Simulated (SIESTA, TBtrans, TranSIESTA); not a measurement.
**Na chain with one C atom in line (relaxed at zero bias, lead layers held): electron transport**

Which level of theory is enough for the transmission of Na chain with one C atom in line (relaxed at zero bias, lead layers held)? The current runs along the third cell vector; the first and last atoms are layers of the leads.

Main program and level: SIESTA 5.4.2, TranSIESTA 5.4.2 and TBtrans 5.4.2; PBE, numerical atomic orbitals (DZP), PseudoDojo norm-conserving files converted to PSML; other levels are named step by step, in the first sound run; inputs show where later runs differ.

## Step 1: Set-up

The cell holds 11 atoms: 10 Na and 1 C. Cell: a = 9.000 Å, b = 9.000 Å, c = 33.988 Å, α = 90.0°, β = 90.0°, γ = 90.0°. Regions: left electrode layer, 3 atoms (3 Na); scattering region, 5 atoms (4 Na and 1 C); right electrode layer, 3 atoms (3 Na). Vacuum lies along a and b. The structure's axis is c.

## Step 2: Relaxing the channel

Contact distances set the coupling to the leads, so they are relaxed before any transport step; the lead layers are held so that they stay copies of the electrode cell.

Input file RELAX.fdf:

```
SystemLabel RELAX
NumberOfAtoms 11
NumberOfSpecies 2
%block ChemicalSpeciesLabel
  1 11 Na
  2 6 C
%endblock ChemicalSpeciesLabel
LatticeConstant 1.0 Ang
%block LatticeVectors
  9.000000 0.000000 0.000000
  0.000000 9.000000 0.000000
  0.000000 0.000000 33.988400
%endblock LatticeVectors
AtomicCoordinatesFormat Ang
%block AtomicCoordinatesAndAtomicSpecies
  4.500000 4.500000 1.650000 1
  4.500000 4.500000 4.950000 1
  4.500000 4.500000 8.250000 1
  4.500000 4.500000 11.550000 1
  4.500000 4.500000 14.850000 1
  4.500000 4.500000 16.994200 2
  4.500000 4.500000 19.138400 1
  4.500000 4.500000 22.438400 1
  4.500000 4.500000 25.738400 1
  4.500000 4.500000 29.038400 1
  4.500000 4.500000 32.338400 1
%endblock AtomicCoordinatesAndAtomicSpecies
XC.Functional GGA
XC.Authors PBE
PAO.BasisSize DZP
PAO.EnergyShift 0.01 Ry
PAO.SplitNorm 0.15
Mesh.Cutoff 300 Ry
ElectronicTemperature 800 K
Spin non-polarized
MaxSCFIterations 100
SCF.MustConverge false
SCF.DM.Tolerance 0.0002
SCF.H.Tolerance 0.002 eV
SCF.Mixer.Method Pulay
SCF.Mixer.Weight 0.1
SCF.Mixer.History 10
WriteMullikenPop 1
%block kgrid.MonkhorstPack
  1 0 0 0.0
  0 1 0 0.0
  0 0 3 0.0
%endblock kgrid.MonkhorstPack
MD.TypeOfRun Broyden
MD.Steps 40
MD.MaxForceTol 0.05 eV/Ang
MD.MaxDispl 0.15 Ang
Geometry.Must.Converge false
WriteForces true
WriteMDXmol true
%block Geometry.Constraints
  atom [1 -- 3]
  atom [9 -- 11]
%endblock Geometry.Constraints
```

Command:

```console
$ OMP_NUM_THREADS=1 mpirun -n 4 siesta RELAX.fdf > relax.out
```

Output:

```text
[set-up: chosen lines alone; mixer, timer, moment and ruler lines and repeats of a warning are left out throughout]
                           *  WELCOME TO SIESTA  *
reinit: Reading from file RELAX.fdf
reinit: System Label: RELAX
Semicore shell(s) with  8 electrons included in the valence for Na
%block PAO.Basis                 # Define Basis set
# WARNING: This information might be incomplete!
Na                    4                    # Species label, number of l-shells
 n=2   0   1                         # n, l, Nzeta
   2.609
   1.000
 n=3   0   2                         # n, l, Nzeta
   8.808      6.635
   1.000      1.000
 n=2   1   1                         # n, l, Nzeta
   3.003
   1.000
 n=3   1   1                         # n, l, Nzeta
   8.808
   1.000
C                     2                    # Species label, number of l-shells
 n=2   0   2                         # n, l, Nzeta
   4.484      3.048
   1.000      1.000
 n=2   1   2 P   1                   # n, l, Nzeta, Polarization, NzetaPol
   5.436      3.692
   1.000      1.000
%endblock PAO.Basis
siesta: System type = bulk
initatomlists: Number of atoms, orbitals, and projectors:     11   103    88
redata: Spin configuration                          = none
redata: Mesh Cutoff                                 =   300.0000 Ry
redata: Max. number of SCF Iter                     =      100
Total number of electrons:    94.000000
siesta: k-grid: Number of k-points = 2
  [ 1 -- 3 ]
  [ 9 -- 11 ]
                        Begin Broyden opt. move =      0
Attempting to read DM from file... Failed...
InitMesh: MESH = 96 x 96 x 360 = 3317760
InitMesh: Mesh cutoff (required, used) =   300.000   310.060 Ry
[...]
iscf     Eharris(eV)        E_KS(eV)     FreeEng(eV)     dDmax    Ef(eV) dHmax(eV)
   scf:    1   -12391.800547   -12518.520100   -12518.642207  1.195182 -3.024745 50.487775
   scf:    2   -12193.334285   -12494.669530   -12494.757811  1.861600 -2.179449 51.341567
   scf:    3   -12434.630793   -12558.545814   -12558.767449  1.690958 -3.015435 28.557419
   scf:    4   -12308.926922   -12514.313958   -12514.371522  1.691034 -2.209802 48.854799
   scf:    5   -12576.728231   -12548.524395   -12548.606735  0.528341 -2.343125 34.223019
   scf:    6   -12330.003863   -12525.172240   -12525.298589  1.955550 -3.060272 46.202090
   scf:    7   -12582.737898   -12581.109966   -12581.389611  1.097481 -2.758606  1.155563
   scf:    8   -12580.304083   -12580.967552   -12581.247422  0.084552 -2.744944  1.526297
   scf:    9   -12515.893048   -12559.634112   -12559.843110  0.944688 -3.037937 27.565040
   scf:   10   -12587.448275   -12578.448656   -12578.733010  0.629961 -2.877953  9.456400
   scf:   11   -12582.148504   -12581.027996   -12581.310959  0.206047 -2.808832  2.562654
   scf:   12   -12581.201528   -12581.224452   -12581.506388  0.079409 -2.778749  0.347027
[... 569 or more further cycles, with the geometry moves between them ...]
   scf:    3   -12627.476021   -12574.349733   -12574.632329  0.640382 -2.957197 15.711098
   scf:    4   -12580.666842   -12581.391671   -12581.669149  0.512376 -2.777502  0.947833
   scf:    5   -12581.242986   -12581.378862   -12581.657676  0.066153 -2.798539  1.164035
   scf:    6   -12581.397590   -12581.415928   -12581.694136  0.043242 -2.782943  0.252943
   scf:    7   -12581.360262   -12581.394364   -12581.672100  0.018597 -2.774517  0.908777
   scf:    8   -12581.350677   -12581.405953   -12581.684706  0.047561 -2.789977  0.633241
   scf:    9   -12581.328275   -12581.397680   -12581.675515  0.045357 -2.773992  0.851869
   scf:   10   -12581.411549   -12581.417241   -12581.695742  0.029467 -2.783759  0.101982
   scf:   11   -12581.417226   -12581.417234   -12581.695739  0.000032 -2.783764  0.102520
   scf:   12   -12581.417691   -12581.417543   -12581.696018  0.002434 -2.782992  0.026320
   scf:   13   -12581.417585   -12581.417571   -12581.696037  0.000762 -2.782784  0.003418
   scf:   14   -12581.417588   -12581.417580   -12581.696038  0.000060 -2.782777  0.000995
SCF Convergence by DM+H criterion
max |DM_out - DM_in|         :     0.0000598512
max |H_out - H_in|      (eV) :     0.0009949089
SCF cycle converged after 14 iterations
[...]
siesta: E_KS(eV) =           -12581.4176
[...]
Max    0.019280    constrained
[...]
outcoor: Relaxed atomic coordinates (Ang):
[...]
siesta: Final energy (eV):
siesta:  Band Struct. =   -2829.139858
siesta:       Kinetic =    7698.373036
siesta:       Hartree =    8964.385695
siesta:         Edftu =       0.000000
siesta:       Eso     =       0.000000
siesta:    Ext. field =       0.000000
siesta:         Exch. =   -1817.578453
siesta:         Corr. =    -101.512552
siesta:     Bulk bias =       0.000000
siesta:   Exch.-corr. =   -1919.091005
siesta:  Ion-electron =  -25978.478160
siesta:       Ion-ion =   -1346.607144
siesta:       Ekinion =       0.000000
siesta: D3 dispersion =       0.000000
siesta:         Total =  -12581.417580
siesta:         Fermi =      -2.782777
siesta: Atomic forces (eV/Ang):
siesta:      1    0.000000    0.000000    0.025574
siesta:      2   -0.000000   -0.000000   -0.057064
siesta:      3    0.000000    0.000000   -0.088438
siesta:      4   -0.000000   -0.000000   -0.002386
siesta:      5    0.000000    0.000000    0.019266
siesta:      6   -0.000000    0.000000    0.000016
siesta:      7   -0.000000   -0.000000   -0.019280
siesta:      8    0.000000   -0.000000    0.002387
siesta:      9    0.000000   -0.000000    0.088439
siesta:     10   -0.000000    0.000000    0.057064
siesta:     11    0.000000   -0.000000   -0.025574
siesta: ----------------------------------------
siesta:    Tot    0.000000   -0.000000    0.000004
[...]
WARNING: BASIS_ENTHALPY and BASIS_HARRIS_ENTHALPY files are deprecated. They will be removed in future releases.
[...]
Mulliken Atomic Populations:
Atom #   charge [q] valence [e]  Species
     1     0.002903    8.997097  Na
     2    -0.009854    9.009854  Na
     3     0.017497    8.982503  Na
     4    -0.024020    9.024020  Na
     5     0.166128    8.833872  Na
     6    -0.305308    4.305308  C
     7     0.166128    8.833872  Na
     8    -0.024020    9.024020  Na
     9     0.017498    8.982502  Na
    10    -0.009854    9.009854  Na
    11     0.002903    8.997097  Na
--------------------
 Total     0.000000
[...]
Job completed
Job completed
```

The job ended after 16 min (4 MPI ranks of Arm Neoverse V1, shared host; peak memory 1.3 GiB).

Step by step (22 of 29):

```csv
step,energy less that of the first step (eV)
1,0.0000
2,-0.0445
4,0.0118
5,1.5309
6,5.7040
8,-0.1637
9,-0.0551
10,0.4436
12,1.3643
13,0.1413
14,-0.1309
16,2.2705
17,5.1644
18,-0.0442
20,2.4579
21,-0.1767
22,-0.1186
24,-0.0532
25,-0.1681
26,-0.0941
28,-0.1594
29,-0.1384
```

The atoms that moved most (Å):

```csv
atom,dx,dy,dz,length
Na5,0.000,0.000,-0.191,0.191
Na7,0.000,0.000,0.191,0.191
Na8,0.000,0.000,0.177,0.177
Na4,0.000,0.000,-0.177,0.177
```

The relaxed structure:

```xyz
11
Lattice="9.0000 0.0000 0.0000 0.0000 9.0000 0.0000 0.0000 0.0000 33.9884" Properties=species:S:1:pos:R:3
Na    4.5000    4.5000    1.6500
Na    4.5000    4.5000    4.9500
Na    4.5000    4.5000    8.2500
Na    4.5000    4.5000   11.3725
Na    4.5000    4.5000   14.6593
C     4.5000    4.5000   16.9942
Na    4.5000    4.5000   19.3291
Na    4.5000    4.5000   22.6159
Na    4.5000    4.5000   25.7384
Na    4.5000    4.5000   29.0384
Na    4.5000    4.5000   32.3384
```

Numbers from this step:

* free energy: -12581.6960 eV
* Fermi energy: -2.783 eV
* orbitals: 103
* largest force component on a free atom: 0.01928 eV/Å
* geometry steps: 30

The path lists 29 of the run's 30 geometries; the energy of the last one is missing from the table. From the first geometry to the last the energy changes by -0.183 eV.

## Step 3: Bulk run of the lead

This step: PBE, numerical atomic orbitals (DZP), PseudoDojo norm-conserving files converted to PSML; periodic bulk run (SIESTA 5.4.2).

System of this step: principal layer of the lead. The cell holds 3 atoms: 3 Na. Its edges and angles: a = 9.000 Å, b = 9.000 Å, c = 9.900 Å, α = 90.0°, β = 90.0°, γ = 90.0°. Vacuum lies along a and b. The structure's axis is c.

First the electrode alone: a periodic run of one principal layer, saved for the self-energies. Its Fermi level is the reference for all that follows.

Input file ELEC.fdf:

```
SystemLabel ELEC
NumberOfAtoms 3
NumberOfSpecies 2
%block ChemicalSpeciesLabel
  1 11 Na
  2 6 C
%endblock ChemicalSpeciesLabel
LatticeConstant 1.0 Ang
%block LatticeVectors
  9.000000 0.000000 0.000000
  0.000000 9.000000 0.000000
  0.000000 0.000000 9.900000
%endblock LatticeVectors
AtomicCoordinatesFormat Ang
%block AtomicCoordinatesAndAtomicSpecies
  4.500000 4.500000 1.650000 1
  4.500000 4.500000 4.950000 1
  4.500000 4.500000 8.250000 1
%endblock AtomicCoordinatesAndAtomicSpecies
XC.Functional GGA
XC.Authors PBE
PAO.BasisSize DZP
PAO.EnergyShift 0.01 Ry
PAO.SplitNorm 0.15
Mesh.Cutoff 300 Ry
ElectronicTemperature 300 K
Spin non-polarized
MaxSCFIterations 200
SCF.MustConverge true
SCF.DM.Tolerance 0.0001
SCF.H.Tolerance 0.001 eV
SCF.Mixer.Method Pulay
SCF.Mixer.Weight 0.1
SCF.Mixer.History 10
WriteMullikenPop 1
%block kgrid.MonkhorstPack
  1 0 0 0.0
  0 1 0 0.0
  0 0 32 0.0
%endblock kgrid.MonkhorstPack
Diag.ParallelOverK true
TS.HS.Save true
TS.DE.Save true
```

Command:

```console
$ OMP_NUM_THREADS=1 mpirun -n 4 siesta ELEC.fdf > dzp.lead.out
```

Output:

```text
[set-up: chosen lines alone; mixer, timer, moment and ruler lines and repeats of a warning are left out throughout]
                           *  WELCOME TO SIESTA  *
reinit: Reading from file ELEC.fdf
reinit: System Label: ELEC
Semicore shell(s) with  8 electrons included in the valence for Na
%block PAO.Basis                 # Define Basis set
# WARNING: This information might be incomplete!
Na                    4                    # Species label, number of l-shells
 n=2   0   1                         # n, l, Nzeta
   2.609
   1.000
 n=3   0   2                         # n, l, Nzeta
   8.808      6.635
   1.000      1.000
 n=2   1   1                         # n, l, Nzeta
   3.003
   1.000
 n=3   1   1                         # n, l, Nzeta
   8.808
   1.000
C                     2                    # Species label, number of l-shells
 n=2   0   2                         # n, l, Nzeta
   4.484      3.048
   1.000      1.000
 n=2   1   2 P   1                   # n, l, Nzeta, Polarization, NzetaPol
   5.436      3.692
   1.000      1.000
%endblock PAO.Basis
siesta: System type = bulk
initatomlists: Number of atoms, orbitals, and projectors:      3    27    24
redata: Spin configuration                          = none
redata: Mesh Cutoff                                 =   300.0000 Ry
redata: Max. number of SCF Iter                     =      200
Total number of electrons:    27.000000
siesta: k-grid: Number of k-points = 17
Attempting to read DM from file... Failed...
InitMesh: MESH = 96 x 96 x 108 = 995328
InitMesh: Mesh cutoff (required, used) =   300.000   314.456 Ry
[...]
iscf     Eharris(eV)        E_KS(eV)     FreeEng(eV)     dDmax    Ef(eV) dHmax(eV)
   scf:    1    -3729.005092    -3727.277869    -3727.281664  0.713724 -2.597943  1.650444
   scf:    2    -3727.288590    -3727.283252    -3727.287048  0.007532 -2.613472  1.454781
   scf:    3    -3727.318343    -3727.301919    -3727.305720  0.053809 -2.726284  0.022508
   scf:    4    -3727.301901    -3727.301917    -3727.305719  0.004687 -2.716001  0.076691
   scf:    5    -3727.301995    -3727.301958    -3727.305760  0.002156 -2.708538  0.012367
   scf:    6    -3727.301960    -3727.301959    -3727.305761  0.000336 -2.707179  0.000355
mix: Pulay -- inversion failed, > SVD [rank/size] 3 / 5
   scf:    7    -3727.301959    -3727.301959    -3727.305761  0.000011 -2.707225  0.000003
SCF Convergence by DM+H criterion
max |DM_out - DM_in|         :     0.0000106414
max |H_out - H_in|      (eV) :     0.0000029189
SCF cycle converged after 7 iterations
[...]
siesta: E_KS(eV) =            -3727.3020
[...]
Max    0.000000    constrained
[...]
siesta: Final energy (eV):
siesta:  Band Struct. =    -840.276769
siesta:       Kinetic =    2280.122836
siesta:       Hartree =    2623.360181
siesta:         Edftu =       0.000000
siesta:       Eso     =       0.000000
siesta:    Ext. field =       0.000000
siesta:         Exch. =    -530.458137
siesta:         Corr. =     -29.245828
siesta:     Bulk bias =       0.000000
siesta:   Exch.-corr. =    -559.703966
siesta:  Ion-electron =   -7640.954119
siesta:       Ion-ion =    -430.126892
siesta:       Ekinion =       0.000000
siesta: D3 dispersion =       0.000000
siesta:         Total =   -3727.301959
siesta:         Fermi =      -2.707225
[...]
WARNING: BASIS_ENTHALPY and BASIS_HARRIS_ENTHALPY files are deprecated. They will be removed in future releases.
[...]
Mulliken Atomic Populations:
Atom #   charge [q] valence [e]  Species
     1    -0.000000    9.000000  Na
     2    -0.000000    9.000000  Na
     3     0.000000    9.000000  Na
--------------------
 Total    -0.000000
[...]
Job completed
Job completed
```

It took 3.7 s on 4 MPI ranks; peak memory 0.83 GiB.

This step gave:

```
free energy                                    : -3727.3058 eV
Fermi energy                                   : -2.707 eV
orbitals                                       : 27
largest coupling past the next principal layer : 0 eV
```

SIESTA lists orbital radii in bohr. The longest on the lead's atoms, 8.81 bohr, is 4.66 Å, so two such orbitals overlap up to 9.32 Å; the nearest atoms of layers two apart are 13.20 Å apart. The projectors of the pseudopotentials let the Hamiltonian reach a little farther than the overlap.

The open system couples each principal layer to its neighbours alone. The stored Hamiltonian has no element past the next layer.

(Continued in part 2 of 4.)

[Logs are printed without paths, hosts, clocks, repeated set-up lines and the standing remarks that a program may print on its own settings, such as how far it seeks lower states.]

[Hosts, paths, dates, database ids (printed as entryN), source tags and the programs' standing remarks are cut or masked in the printed files.]

[The hand estimate by Mott's formula is printed only where it lies within 25 % of the full integral.]
